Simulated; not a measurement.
# Simulated STM of O2 on honeycomb SiC, top site

What would an STM show on O2 on honeycomb SiC, top site at several biases?

Method: plane-wave DFT, PBE-D3(BJ), built-in PAW, in the first sound run; inputs show where later runs differ.

## 1. The structure

The cell holds 20 atoms: 9 Si, 9 C and 2 O. Its edges and angles: a = 9.300 Å, b = 9.300 Å, c = 20.100 Å, α = 90.0°, β = 90.0°, γ = 120.0°. Vacuum lies along c.

## 2. Relaxation

The structure is relaxed first, because levels and dipoles at a surface follow the positions of the outer atoms.

File input.yaml:

```yaml
crystal:
  lattice:
    - [9.3, 0.0, 0.0]
    - [-4.65, 8.0540362552, 0.0]
    - [0.0, 0.0, 20.1]
  atoms:
    - { symbol: Si, position: [0.11111111, 0.22222222, 0.4228855721] }
    - { symbol: Si, position: [0.11111111, 0.55555556, 0.4228855721] }
    - { symbol: Si, position: [0.11111111, 0.88888889, 0.4228855721] }
    - { symbol: C, position: [0.22222222, 0.11111111, 0.4228855721] }
    - { symbol: C, position: [0.22222222, 0.44444444, 0.4228855721] }
    - { symbol: C, position: [0.22222222, 0.77777778, 0.4228855721] }
    - { symbol: Si, position: [0.44444444, 0.22222222, 0.4228855721] }
    - { symbol: Si, position: [0.44444444, 0.55555556, 0.4228855721] }
    - { symbol: Si, position: [0.44444444, 0.88888889, 0.4228855721] }
    - { symbol: C, position: [0.55555556, 0.11111111, 0.4228855721] }
    - { symbol: C, position: [0.55555556, 0.44444444, 0.4228855721] }
    - { symbol: C, position: [0.55555556, 0.77777778, 0.4228855721] }
    - { symbol: Si, position: [0.77777778, 0.22222222, 0.4228855721] }
    - { symbol: Si, position: [0.77777778, 0.55555556, 0.4228855721] }
    - { symbol: Si, position: [0.77777778, 0.88888889, 0.4228855721] }
    - { symbol: C, position: [0.88888889, 0.11111111, 0.4228855721] }
    - { symbol: C, position: [0.88888889, 0.44444444, 0.4228855721] }
    - { symbol: C, position: [0.88888889, 0.77777778, 0.4228855721] }
    - { symbol: O, position: [0.1497860053, 0.2995720106, 0.5771144279], spin: 1.0 }
    - { symbol: O, position: [0.0724362169, 0.1448724338, 0.5771144279] }
magnetization:
  spin_polarized: true
kpoints:
  mp_grid: { grid: [4, 4, 1] }
hamiltonian:
  xc: pbe
  dispersion: d3bj
scf:
  occupations: { method: fermi_dirac, width: 0.05 }
  convergence: { dr2_threshold: 1.0e-08 }
efield:
  axis: 3
  dipole_correction: true
  ramp_position: 0.97
  ramp_width: 0.06
relax:
  f_tol: 0.015
  max_steps: 90
  constraints: [{ sites: [0] }]
output:
  write_potential: true
  write_density: true
  volumetric_format: npy
```

Run with:

```console
$ dft run input.yaml --threads 4 --pin off --max-ram 6144MiB --backend cpu --events-out ev --progress --plain --runs-dir out
```

Numbers of over 12 decimals in the logs are rounded to 6 here.

The log of the run:

```text
Engine: dft, aarch64-unknown-linux-gnu
Pseudopotentials: kind: paw
Pseudopotential: Si, paw, valence charge 4, recommended cutoff 420 eV (normal), Si.paw
Pseudopotential: C, paw, valence charge 4, recommended cutoff 420 eV (normal), C.paw
Pseudopotential: O, paw, valence charge 6, recommended cutoff 420 eV (normal), O.paw
Functional definition: PBE
  parameter kappa = 0.804
  parameter beta = 0.066725
  exchange = pbe_x(kappa = kappa, mu = beta*pi^2/3)
  correlation = pbe_c(beta = beta)
Crystal: 20 atoms, lattice volume = 1505.541 Å³
Basis set: ecut = 420 eV, 29371 PW (Γ), exchange–correlation on 128×128×270 points (8 copies of the dense FFT grid, shifted against one another)
Bands: 63, of which v1, the nominal top of the filled ones, is band 42 counted from 1 (41 counted from 0)
Symmetry: 2 space group operations
k-points: 7 of 16 (time reversal used)
Non-local potential: Si, projectors of the file, l = 0: 2, l = 1: 2, l = 2: 2
Non-local potential: C, projectors of the file, l = 0: 2, l = 1: 2, l = 2: 1
Non-local potential: O, projectors of the file, l = 0: 2, l = 1: 2, l = 2: 1
PAW form: soft (Blöchl's): semilocal exchange-correlation on the pseudo side does not see the compensation charge
PAW one-centre angular grid: Si, 110 points (default); XC on 64 Gauss nodes
PAW one-centre angular grid: C, 110 points (default); XC on 64 Gauss nodes
PAW one-centre angular grid: O, 110 points (default); XC on 64 Gauss nodes
Starting moments: Σ|m| = 1 μB on 1 of 20 sites
Initial wavefunctions: pseudopotential atomic-orbital guess
Functional: x = pbe(κ = 0.804, μ = 0.219515), c = pbe(β = 0.066725)
SCF iter   1: F=—  HF=-9131.756148 eV  |F-HF|=—  |Δ(HF+E_count)|=         —  Δρ=3.37e-2 (↑3.37e-2 ↓3.21e-2)  dr2=8.45e1  dr2_m=1.24e0  M=1.998 μB ∫|m|=2.011 μB  β_m=1.00  ethr=3.10e-3  p=-0.000 e·Å  D=-1.13e-8 V/Å  ΔV_dip=0.00 eV  dr2_dipole=3.92e-4  V_vac-E_F(+/−)=6.78/6.78 eV  ⟨swp⟩=8.6  Hψ=4950  notcnv=0  defer=2
efield: sawtooth ramp at fractional position 0.9700 (set: `efield.ramp_position`, or a place that a band, a saddle search or an elastic batch's reference lends), width 0.0600; the density the first Hamiltonian is built on has a dipole p = -0.000 e·Å; the dipole correction subtracts the counter field D = -1.13e-8 V/Å, which shifts the + side's vacuum level by +0.00 eV against the − side's; the planar-averaged density in the ramp window peaks in size at 1.4e-7 e/Å³
preconditioner: auto → Resta (q_TF=auto, 1.687 Å⁻¹)  ε∞=1.6  [insulator: Δε(μ)=0.728 eV  Ē_g=11.569 eV  σ=0.050 eV  W_gap=1.00  n_scr=136 (ndim 8)  ℏωp=8.7 eV  f_vac=0.711  D(μ)=0.04/eV (n_scr^D=0)  ε∞_Penn≈1.6  vacuum switching on, ρ_ref=9.7e-3 e/Å³]
spin=Collinear: Resta preconditioning applied to the charge; magnetization (m = ρ↑ − ρ↓) channel mixes plain (no charge-response kernel on spin).
SCF iter   2: F=—  HF=-9110.164586 eV  |F-HF|=—  |Δ(HF+E_count)|=    2.16e1  Δρ=1.21e-2 (↑1.19e-2 ↓1.21e-2)  dr2=1.04e1  dr2_m=7.83e-2  M=2.000 μB ∫|m|=2.048 μB  β_m=0.30  ethr=3.10e-3  p=0.011 e·Å  D=1.34e-3 V/Å  ΔV_dip=-0.03 eV  dr2_dipole=1.81e-5  V_vac-E_F(+/−)=6.30/6.33 eV  ⟨swp⟩=3.9  Hψ=2283  notcnv=0  defer=186  κ⁻¹=1.0e0(r=1)
SCF iter   3: F=—  HF=-9107.723132 eV  |F-HF|=—  |Δ(HF+E_count)|=    2.44e0  Δρ=6.48e-3 (↑6.48e-3 ↓6.13e-3)  dr2=1.38e0  dr2_m=9.83e-3  M=1.971 μB ∫|m|=2.012 μB  β_m=0.30  ethr=3.10e-3  p=0.012 e·Å  D=1.42e-3 V/Å  ΔV_dip=-0.03 eV  dr2_dipole=3.27e-3  V_vac-E_F(+/−)=5.49/5.52 eV  ⟨swp⟩=3.0  Hψ=1687  notcnv=0  defer=182  κ⁻¹=2.4e-2(r=2)
SCF iter   4: F=—  HF=-9107.571583 eV  |F-HF|=—  |Δ(HF+E_count)|=   1.52e-1  Δρ=4.43e-3 (↑3.61e-3 ↓4.43e-3)  dr2=5.26e-1  dr2_m=3.68e-2  M=1.997 μB ∫|m|=2.041 μB  β_m=0.30  ethr=1.65e-3  p=-0.058 e·Å  D=-6.95e-3 V/Å  ΔV_dip=0.14 eV  dr2_dipole=3.42e-4  V_vac-E_F(+/−)=5.28/5.14 eV  ⟨swp⟩=2.0  Hψ=1380  notcnv=0  defer=182  κ⁻¹=1.1e-2(r=3)
SCF iter   5: F=—  HF=-9107.524011 eV  |F-HF|=—  |Δ(HF+E_count)|=   4.76e-2  Δρ=1.35e-3 (↑9.20e-4 ↓1.35e-3)  dr2=2.23e-2  dr2_m=1.14e-2  M=1.996 μB ∫|m|=2.044 μB  β_m=1.00  ethr=6.26e-4  p=-0.079 e·Å  D=-9.45e-3 V/Å  ΔV_dip=0.19 eV  dr2_dipole=3.23e-4  V_vac-E_F(+/−)=5.04/4.85 eV  ⟨swp⟩=2.5  Hψ=1324  notcnv=0  defer=182  κ⁻¹=8.5e-5(r=4)
SCF iter   6: F=—  HF=-9107.541230 eV  |F-HF|=—  |Δ(HF+E_count)|=   1.72e-2  Δρ=5.08e-4 (↑3.43e-4 ↓5.08e-4)  dr2=6.69e-3  dr2_m=7.04e-4  M=1.991 μB ∫|m|=2.042 μB  β_m=0.30  ethr=2.66e-5  p=-0.063 e·Å  D=-7.52e-3 V/Å  ΔV_dip=0.15 eV  dr2_dipole=2.73e-5  V_vac-E_F(+/−)=5.02/4.87 eV  ⟨swp⟩=2.0  Hψ=1395  notcnv=0  defer=182  κ⁻¹=7.5e-5(r=5)
SCF iter   7: F=—  HF=-9107.552253 eV  |F-HF|=—  |Δ(HF+E_count)|=   1.10e-2  Δρ=2.85e-4 (↑2.75e-4 ↓2.85e-4)  dr2=2.49e-3  dr2_m=3.36e-4  M=1.994 μB ∫|m|=2.046 μB  β_m=1.00  ethr=7.96e-6  p=-0.070 e·Å  D=-8.39e-3 V/Å  ΔV_dip=0.17 eV  dr2_dipole=2.13e-5  V_vac-E_F(+/−)=5.02/4.85 eV  ⟨swp⟩=2.0  Hψ=1086  notcnv=0  defer=182  κ⁻¹=2.6e-5(r=6)
SCF iter   8: F=—  HF=-9107.558006 eV  |F-HF|=—  |Δ(HF+E_count)|=   5.75e-3  Δρ=1.20e-4 (↑1.20e-4 ↓1.01e-4)  dr2=5.27e-4  dr2_m=1.79e-5  M=1.993 μB ∫|m|=2.046 μB  β_m=1.00  ethr=2.97e-6  p=-0.067 e·Å  D=-7.99e-3 V/Å  ΔV_dip=0.16 eV  dr2_dipole=2.62e-9  V_vac-E_F(+/−)=5.02/4.85 eV  ⟨swp⟩=2.0  Hψ=1236  notcnv=0  defer=182  κ⁻¹=1.5e-6(r=7)
SCF iter   9: F=—  HF=-9107.561053 eV  |F-HF|=—  |Δ(HF+E_count)|=   3.05e-3  Δρ=1.17e-4 (↑4.57e-5 ↓1.17e-4)  dr2=1.30e-4  dr2_m=8.01e-5  M=1.994 μB ∫|m|=2.047 μB  β_m=0.30  ethr=6.27e-7  p=-0.066 e·Å  D=-7.98e-3 V/Å  ΔV_dip=0.16 eV  dr2_dipole=8.80e-7  V_vac-E_F(+/−)=5.01/4.85 eV  ⟨swp⟩=2.3  Hψ=1260  notcnv=0  defer=182  κ⁻¹=1.6e-7(r=8)
SCF iter  10: F=—  HF=-9107.562650 eV  |F-HF|=—  |Δ(HF+E_count)|=   1.60e-3  Δρ=9.19e-5 (↑4.37e-5 ↓9.19e-5)  dr2=6.06e-5  dr2_m=6.18e-5  M=1.994 μB ∫|m|=2.048 μB  β_m=0.30  ethr=1.54e-7  p=-0.066 e·Å  D=-7.88e-3 V/Å  ΔV_dip=0.16 eV  dr2_dipole=1.04e-6  V_vac-E_F(+/−)=5.00/4.85 eV  ⟨swp⟩=2.0  Hψ=1262  notcnv=0  defer=182  κ⁻¹=1.3e-7(r=8)
SCF iter  11: F=—  HF=-9107.563464 eV  |F-HF|=—  |Δ(HF+E_count)|=   8.14e-4  Δρ=6.07e-5 (↑4.84e-5 ↓6.07e-5)  dr2=6.07e-6  dr2_m=4.06e-5  M=1.994 μB ∫|m|=2.048 μB  β_m=0.30  ethr=7.22e-8  p=-0.064 e·Å  D=-7.74e-3 V/Å  ΔV_dip=0.16 eV  dr2_dipole=2.65e-8  V_vac-E_F(+/−)=5.00/4.85 eV  ⟨swp⟩=2.0  Hψ=1131  notcnv=0  defer=182  κ⁻¹=2.8e-7(r=8)
[...]
SCF iter   7: F=—  HF=-9107.615578 eV  |F-HF|=—  |Δ(HF+E_count)|=   1.85e-4  Δρ=7.27e-6 (↑7.27e-6 ↓5.82e-6)  dr2=5.29e-7  dr2_m=1.77e-8  M=1.996 μB ∫|m|=2.057 μB  β_m=1.20  ethr=4.81e-9  p=-0.038 e·Å  D=-4.56e-3 V/Å  ΔV_dip=0.09 eV  dr2_dipole=6.46e-11  V_vac-E_F(+/−)=4.93/4.84 eV  ⟨swp⟩=2.0  Hψ=1166  notcnv=0  defer=193  κ⁻¹=2.3e-5(r=6)
SCF iter   8: F=—  HF=-9107.615578 eV  |F-HF|=—  |Δ(HF+E_count)|=   3.38e-7  Δρ=1.36e-6 (↑1.25e-6 ↓1.36e-6)  dr2=3.28e-8  dr2_m=4.83e-10  M=1.996 μB ∫|m|=2.057 μB  β_m=1.20  ethr=6.30e-10  p=-0.038 e·Å  D=-4.55e-3 V/Å  ΔV_dip=0.09 eV  dr2_dipole=9.38e-11  V_vac-E_F(+/−)=4.93/4.84 eV  ⟨swp⟩=2.0  Hψ=1172  notcnv=0  defer=193  κ⁻¹=1.8e-6(r=7)
SCF iter   9: F=-9107.615578 eV  HF=-9107.615578 eV  |F-HF|=3.46e-9  |Δ(HF+E_count)|=   1.36e-8  Δρ=6.26e-7 (↑6.04e-7 ↓6.26e-7)  dr2=7.39e-9  dr2_m=6.42e-11  M=1.996 μB ∫|m|=2.057 μB  ethr=1.19e-11  p=-0.038 e·Å  D=-4.55e-3 V/Å  ΔV_dip=0.09 eV  dr2_dipole=1.94e-12  V_vac-E_F(+/−)=4.93/4.84 eV  ⟨swp⟩=8.0  Hψ=4841  notcnv=0
SCF 12 converged in 9 iterations: F = -9107.615578 eV  dr2 = 7.39e-9
relax step  12: F+E_penalty+E_count = -9107.61557786 eV  Δ(F+E_penalty+E_count) = -4.365e-5 eV  max|allowed force component| = 3.871e-3 eV/Å  Δτ_max = 0.0267 Å  (9 SCF iters, accepted)
NSCF: frozen V_eff on 7 k-points
the band table was solved once a step of the walk had ended and its energy, with any forces and stress, was formed, with the checks that follow a solve (6895 applications of the Hamiltonian). They found nothing against the state; the energy, forces and stress were not computed again (output.eigenvalues in the input reference)
WARN: The output density's exchange-correlation potential varies sharply where the density is thin. Do not read a vacuum level from v_tot or v_xc, or from such a field of the output density. On a cell that repeats whose density bears no net charge and no dipole along the vacuum's axis use v_es (v_loc + v_h of the components); under efield.dipole_correction with no amplitude use v_es + v_field, which holds any externa [...]
SCF converged after 9 iterations
Stability not checked: this state was not tested for a lower state beside it, because the mixer in use, unlike msr1, does not test its closes by its own steps (another_mixer; see scf.mixing.algorithm and scf.lower_state_search)
Magnetization: 1.9959 μB (42.9980 up, 41.0020 down)
Absolute magnetization: 2.0580 μB (∫|ρ↑−ρ↓|, with the PAW one-centre terms)
Spin contamination: 0.0067 ħ² per cell (⟨S²⟩ above its minimum at these occupations)
Per-site moments (μB) at R_I (Å): [(-0.000661913, 0.738126), (-6.968766438417768e-5, 0.737894), (4.724332819527508e-6, 0.738201), (0.00853803, 0.738257), (-0.000218697, 0.737894), (0.000807099, 0.738201), (5.181141119428217e-6, 0.738228), (-6.968766438418291e-5, 0.737894), (2.81946585328472e-5, 0.738245), (0.00108539, 0.738228), (0.00202027, 0.738296), (0.000807099, 0.738201), (5.181141119417112e-6, 0.738228), (-4.5239351571245943e-5, 0.738352), (4.724332819559542e-6, 0.738201), (0.00853803, 0.738257), (0.00202027, 0.738296), (0.00267523, 0.738352), (0.549449, 0.504176), (0.542150, 0.504176)]
Free energy (F): -9107.615578 eV
Harris-Foulkes:  -9107.615578 eV  (|F-HF|=3.46e-9)
Internal energy: -9107.613089 eV  (E = F + TS)
E sigma→0 (E₀):  -9107.614333 eV
Entropy (-TS):   -0.002489 eV (-0.124 meV/atom)
Fermi energy:    -2.939974 eV
Dipole field:    D = -0.004554 V/Å  (p = -0.037887 e·Å, saw-weighted, corrected)
Work function:   Φ+ = 4.9273 eV   Φ− = 4.8358 eV
Levels:          The Fermi level and band energies are counted from a zero that moves with the ramp; work functions are not
--- Per-component energies (eV) ---
  E_band       = -798.666911
  E_kinetic    = 1522.827568
  E_local      = -22020.908106  (includes V_loc(G=0)·N_el)
  E_nonlocal   = 571.566905
  E_hartree    = 10209.792380
  E_xc         = -1073.438488
  E_vxc        = -1139.300123  (∫ρ·V_xc dr)
  E_paw        = -5822.986339  (= ΣΔE_a)
  E_vpaw       = -152.031403  (= ΣTr[D̂ρ^β])
  E_aug_tail   = 0.004830  (compensation charges beyond the density's cutoff)
  E_efield     = 0.000086  (sawtooth field / dipole correction)
  E_vefield    = -0.412160  (∫n·V_field dr)
  E_ewald      = 7507.822647
  E_disp       = -2.294571  (pairwise vdW)
  E_smearing   = -0.002489  (= −TS)
  E_closure    = -0.000000  (closes the sum)
  Σ components = -9107.615578   (vs F -9107.615578, Δ=0.00e0)
--- Forces (eV/Å), atoms counted from 1 ---
  atom   1  Si     0.00000000     0.00515640    -0.00223266
  atom   2  Si     0.00205961    -0.00262310     0.00136343
  atom   3  Si     0.00002829     0.00062462     0.00007541
  atom   4  C      0.00143502    -0.00313112    -0.00056165
  atom   5  C      0.00000000     0.00252104    -0.00217265
  atom   6  C     -0.00030323     0.00024085     0.00062203
  atom   7  Si    -0.00139519     0.00143014     0.00013042
  atom   8  Si    -0.00205961    -0.00262310     0.00136343
  atom   9  Si     0.00000000    -0.00127352    -0.00067028
  atom  10  C      0.00000000     0.00016992     0.00133511
  atom  11  C      0.00071104     0.00037550     0.00018969
  atom  12  C      0.00030323     0.00024085     0.00062203
  atom  13  Si     0.00139519     0.00143014     0.00013042
  atom  14  Si     0.00000000    -0.00077665    -0.00071679
  atom  15  Si    -0.00002829     0.00062462     0.00007541
  atom  16  C     -0.00143502    -0.00313112    -0.00056165
  atom  17  C     -0.00071104     0.00037550     0.00018969
  atom  18  C      0.00000000     0.00019276     0.00102629
  atom  19  O      0.00000000    -0.00383536    -0.00192774
  atom  20  O      0.00000000     0.00387075     0.00161187
  max |Σ_I F_I| component: 1.41e-4 eV/Å
--- Band table (eV; the first three rows and the last of 14) ---
  k-point 0 ↑: bands = [... 38 lower, -4.7119, -4.4838, -4.4837, -3.1474, -3.1452, -0.5923, -0.5626, -0.0304, ... 17 higher]
  k-point 1 ↑: bands = [... 38 lower, -4.5794, -4.5514, -4.2513, -3.4120, -3.4052, -0.4164, -0.3903, 0.0090, ... 17 higher]
  k-point 2 ↑: bands = [... 38 lower, -3.9931, -3.9883, -3.9834, -3.9597, -3.8245, -0.5935, 0.0086, 0.0102, ... 17 higher]
  k-point 6 ↓: bands = [... 38 lower, -3.8925, -3.8848, -3.5777, -2.6537, -2.5844, -0.5051, -0.4099, -0.3666, ... 17 higher]
--- Relaxed structure (12 steps of the walk, 11 accepted, 0 SCFs on fresh bases) ---
  F+E_penalty+E_count = -9107.61557786 eV   max|allowed force component| = 3.871e-3 eV/Å
  atoms:
    - { symbol: Si, position: [0.11111111, 0.22222222, 0.422886] }
    - { symbol: Si, position: [0.111220, 0.555514, 0.422870] }
    - { symbol: Si, position: [0.111161, 0.888889, 0.422992] }
    - { symbol: C, position: [0.222268, 0.111116, 0.422563] }
    - { symbol: C, position: [0.222195, 0.444391, 0.422267] }
    - { symbol: C, position: [0.222233, 0.777765, 0.422953] }
    - { symbol: Si, position: [0.444479, 0.222249, 0.422957] }
    - { symbol: Si, position: [0.444294, 0.555514, 0.422870] }
    - { symbol: Si, position: [0.444443, 0.888886, 0.422968] }
    - { symbol: C, position: [0.555566, 0.111131, 0.422979] }
    - { symbol: C, position: [0.555545, 0.444473, 0.423198] }
    - { symbol: C, position: [0.555532, 0.777765, 0.422953] }
    - { symbol: Si, position: [0.777770, 0.222249, 0.422957] }
    - { symbol: Si, position: [0.777787, 0.555573, 0.423318] }
    - { symbol: Si, position: [0.777728, 0.888889, 0.422992] }
    - { symbol: C, position: [0.888849, 0.111116, 0.422563] }
    - { symbol: C, position: [0.888929, 0.444473, 0.423198] }
    - { symbol: C, position: [0.888920, 0.777839, 0.423173] }
    - { symbol: O, position: [0.174993, 0.349987, 0.599600] }
    - { symbol: O, position: [0.105898, 0.211797, 0.574470] }
```

It took 5.3 min on 4 threads of Arm Neoverse V2, shared host; peak memory 2.7 GiB; 21 min of CPU time.

Step by step:

| step | energy less that of the first step (eV) | largest force component (eV/Å) |
| --- | --- | --- |
| 1 | 0.0000 | 1.2963 |
| 2 | -0.0259 | 0.8260 |
| 3 | -0.0347 | 0.7115 |
| 4 | -0.0412 | 0.1684 |
| 5 | -0.0446 | 0.6363 |
| 6 | -0.0303 | 1.2175 |
| 7 | -0.0498 | 0.0386 |
| 8 | -0.0506 | 0.0092 |
| 9 | -0.0508 | 0.0190 |
| 10 | -0.0509 | 0.0569 |
| 11 | -0.0510 | 0.0190 |
| 12 | -0.0511 | 0.0039 |

Relaxation step 6 was tried and not accepted.

Forces are held to the 2 operations that the run works with; a distortion that breaks them can't arise in this run.

The atoms that moved most (Å):

| atom | dx | dy | dz | length |
| --- | --- | --- | --- | --- |
| O19 | 0.000 | 0.406 | 0.452 | 0.608 |
| O20 | 0.000 | 0.539 | -0.053 | 0.542 |
| C5 | 0.000 | 0.000 | -0.012 | 0.012 |
| Si14 | 0.000 | 0.000 | 0.009 | 0.009 |
| C4 | 0.000 | 0.000 | -0.006 | 0.006 |
| C16 | 0.000 | 0.000 | -0.006 | 0.006 |
| C11 | 0.000 | 0.000 | 0.006 | 0.006 |
| C17 | 0.000 | 0.000 | 0.006 | 0.006 |

This step gave:

- energy at zero smearing: -9107.6143 eV
- total moment: 1.996 μB
- dipole along the normal: -0.03789 e·Å
- step between the vacuum levels: 0.09153 eV

Site moment by atom:

| atom | site moment (μB) |
| --- | --- |
| Si1 | -0.001 |
| Si2 | 0.000 |
| Si3 | 0.000 |
| C4 | 0.009 |
| C5 | 0.000 |
| C6 | 0.001 |
| Si7 | 0.000 |
| Si8 | 0.000 |
| Si9 | 0.000 |
| C10 | 0.001 |
| C11 | 0.002 |
| C12 | 0.001 |
| Si13 | 0.000 |
| Si14 | 0.000 |
| Si15 | 0.000 |
| C16 | 0.009 |
| C17 | 0.002 |
| C18 | 0.003 |
| O19 | 0.549 |
| O20 | 0.542 |

The relaxation took 12 steps and lowered the energy by 0.051 eV; the largest force on the free atoms ends at 0.0039 eV/Å.

The gap is 0.48 eV.

[end of part 1 of 3]

[Logs are printed without paths, hosts, clocks, repeated set-up lines and the standing remarks that a program may print on its own settings, such as how far it seeks lower states.]

[Hosts, paths, dates, database ids (printed as entryN), source tags and the programs' standing remarks are cut or masked in the printed files.]
